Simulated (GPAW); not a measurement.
## CaI2 (1T monolayer): G0W0 on several meshes in GPAW

Wanted: mesh dependence and cost of G0W0 for CaI2 (1T monolayer).

Method: LDA and many-body steps on it, plane waves, in GPAW 26.7.0.

Most raw output is cut from this account.

## (1) Set-up

The cell holds 3 atoms: 1 Ca and 2 I. Its edges and angles: a = 4.362 Å, b = 4.362 Å, c = 14.700 Å, α = 90.0°, β = 90.0°, γ = 120.0°. Vacuum lies along c.

Coordinates:

```xyz
3
Lattice="4.3625 0.0000 0.0000 -2.1812 3.7780 0.0000 0.0000 0.0000 14.7000" Properties=species:S:1:pos:R:3
Ca    0.0000    0.0000    7.3500
I     0.0000    2.5187    9.0993
I     2.1812    1.2593    5.6007
```

The structure was relaxed with LDA. The runs that relaxed it are not among those shown. Spin-orbit coupling is left out unless a step names it.

## (2) Empty states on the mesh, 6×6×1 mesh, 403 bands

This step: GPAW 26.7.0; DFT, LDA, plane waves, PAW.

The sums over transitions need many empty states on a uniform mesh; this step solves for them.

File run.py:

```python
import json
import numpy as np
from gpaw.mpi import world
from gpaw import GPAW

calc = GPAW('gs.gpw').fixed_density(kpts={'size': (6, 6, 1), 'gamma': True},
    parallel={'domain': 1, 'band': 1},
    txt='nscf.txt')
calc.diagonalize_full_hamiltonian(nbands=403)
calc.write('full.gpw', mode='all')
res = {}
kpts = calc.get_ibz_k_points()
res['kpts'] = kpts
res['eigenvalues'] = [calc.get_eigenvalues(kpt=k) for k in range(len(kpts))]
res['n_electrons'] = calc.get_number_of_electrons()

if world.rank == 0:
    with open('result.json', 'w') as f:
        json.dump(res, f, default=lambda x: x.tolist())
```

Command:

```
$ mpirun -n 7 gpaw python run.py
```

Run time: 2.5 min. Hardware: 7 MPI ranks of Arm Neoverse V1, shared host; peak memory 13 GiB.

Numbers from this step:

```yaml
gap: 3.588 eV
k_of_the_valence_top: 0, 0, 0
k_of_the_conduction_bottom: 0.5, 0.5, 0
least_direct_gap: 4.301 eV
k_points_computed: 7
lowest_point_of_the_top_converged_band_above_the_valence_top: 79.5793 eV
```

On this mesh the gap is 3.588 eV.

## (3) 6×6×1

Now the one-shot GW correction: screening in the RPA, then the self-energy of the levels asked for.

This step: G0W0 on LDA, plane waves, PAW.

File run.py:

```python
import json
import numpy as np
from gpaw.mpi import world
from gpaw.response.g0w0 import G0W0

gw = G0W0('full.gpw',
    filename='gw',
    kpts=[0, 3, 6],
    bands=(10, 14),
    ecut=24,
    nbands=64,
    truncation='2D',
    integrate_gamma='sphere',
    q0_correction=True,
    frequencies={'type': 'nonlinear', 'domega0': 0.15, 'omega2': 15.0},
    eta=0.1,
    nblocksmax=True)
gw.calculate()
res = {mode: {k: v for k, v in r.items() if k != 'sigma_eskwn'}
       for mode, r in gw.all_results.items()}

if world.rank == 0:
    with open('result.json', 'w') as f:
        json.dump(res, f, default=lambda x: x.tolist())
```

Command:

```
$ mpirun -n 8 gpaw python run.py
```

It took 32 s on 8 MPI ranks; peak memory 2.9 GiB.

Numbers from this step:

* G0W0 gap on the points computed: 6.512 eV
* least direct G0W0 gap on the computed points: 7.334 eV
* Z at the valence top: 0.8136
* Z at the conduction bottom: 0.8152
* starting gap on the mesh: 3.588 eV
* k of the valence top: 0, 0, 0
* k of the conduction bottom: 0.5, 0.5, 0

The gap on the mesh goes from 3.59 eV to 6.51 eV, a correction of +2.92 eV.

## (4) Empty states on the mesh, 9×9×1 mesh, 74 bands

This step: DFT, LDA, plane waves, PAW.

File run.py:

```python
import json
import numpy as np
from gpaw.mpi import world
from gpaw import GPAW

calc = GPAW('gs.gpw').fixed_density(kpts={'size': (9, 9, 1), 'gamma': True},
    nbands=86,
    convergence={'bands': 74},
    txt='nscf.txt')
calc.write('full.gpw', mode='all')
res = {}
kpts = calc.get_ibz_k_points()
res['kpts'] = kpts
res['eigenvalues'] = [calc.get_eigenvalues(kpt=k) for k in range(len(kpts))]
res['n_electrons'] = calc.get_number_of_electrons()

if world.rank == 0:
    with open('result.json', 'w') as f:
        json.dump(res, f, default=lambda x: x.tolist())
```

Command:

```
$ mpirun -n 8 gpaw python run.py
```

Elapsed: 21 s, on 8 MPI ranks; peak memory 1.5 GiB.

This step gave:

```yaml
gap: 3.607 eV
k_of_the_valence_top: 0, 0, 0
k_of_the_conduction_bottom: 0.4444, 0, 0
least_direct_gap: 4.301 eV
k_points_computed: 12
lowest_point_of_the_top_converged_band_above_the_valence_top: 24.20 eV
```

On this mesh the gap is 3.607 eV.

## (5) 9×9×1

This step: G0W0 on LDA, plane waves, PAW.

File run.py:

```python
import json
import numpy as np
from gpaw.mpi import world
from gpaw.response.g0w0 import G0W0

gw = G0W0('full.gpw',
    filename='gw',
    kpts=[0, 5, 9],
    bands=(10, 14),
    ecut=24,
    nbands=64,
    truncation='2D',
    integrate_gamma='sphere',
    q0_correction=True,
    frequencies={'type': 'nonlinear', 'domega0': 0.15, 'omega2': 15.0},
    eta=0.1,
    nblocksmax=True)
gw.calculate()
res = {mode: {k: v for k, v in r.items() if k != 'sigma_eskwn'}
       for mode, r in gw.all_results.items()}

if world.rank == 0:
    with open('result.json', 'w') as f:
        json.dump(res, f, default=lambda x: x.tolist())
```

Command:

```
$ mpirun -n 8 gpaw python run.py
```

Wall time 79 s (8 MPI ranks); peak memory 3.5 GiB; 11 min of CPU time.

This step gave:

| Item | Value |
| --- | --- |
| G0W0 gap on the points computed | 6.541 eV |
| least direct G0W0 gap on the computed points | 7.331 eV |
| Z at the valence top | 0.8162 |
| Z at the conduction bottom | 0.8159 |
| starting gap on the mesh | 3.607 eV |
| k of the valence top | 0, 0, 0 |
| k of the conduction bottom | 0.4444, 0, 0 |

Against G0W0 in GPAW (6×6×1 mesh, 64 bands, screening to 24 eV, full frequency, Hilbert transform), the gap moves by +0.029 eV.

## (6) Side by side

Times are wall times on 8 MPI ranks of Arm Neoverse V1, shared host, good to a factor of about two.

```csv
run,mesh,bands,screening cutoff (eV),DFT gap (eV),gap on the mesh (eV),direct (eV),time
6×6×1,6×6×1,64,24,3.588,6.512,7.334,32 s
9×9×1,9×9×1,64,24,3.607,6.541,7.331,79 s
```

## (7) What came out

```yaml
6x6x1: 6.512 eV
9x9x1: 6.541 eV
known_limits: not at the basis limit; no spin-orbit coupling
```

9×9×1: +0.029 eV against 6×6×1, +0.019 eV of it in the start. Bands and cutoff are finite, so the gap is not at the basis limit. The miss can reach some tenths of an eV and take either sign; the mesh is an error of its own. These stock PAW sets were not made for GW; the filled d or f shell of I lies in the frozen core, which bears on start and correction. In the G0W0 runs levels were corrected at 3 k points alone, so a gap called «on the mesh» is the least over those, and an edge elsewhere would be missed. Mesh or cutoff lie under what a gap needs, so these runs test behaviour and cost; their gaps are not to be quoted. The many-body steps are scalar-relativistic: spin-orbit coupling is not in them.

[Paths, hosts, dates, memory and timing lines, banners, echoed tables and standing remarks are left out of the program output.]

[Logs are printed without paths, hosts, clocks, repeated set-up lines and the standing remarks that a program may print on its own settings, such as how far it seeks lower states.]

[Runs of the session that timed out or met a known fault of the program may be left out.]

[Hosts, paths, dates, database ids (printed as entryN), source tags and the programs' standing remarks are cut or masked in the printed files.]
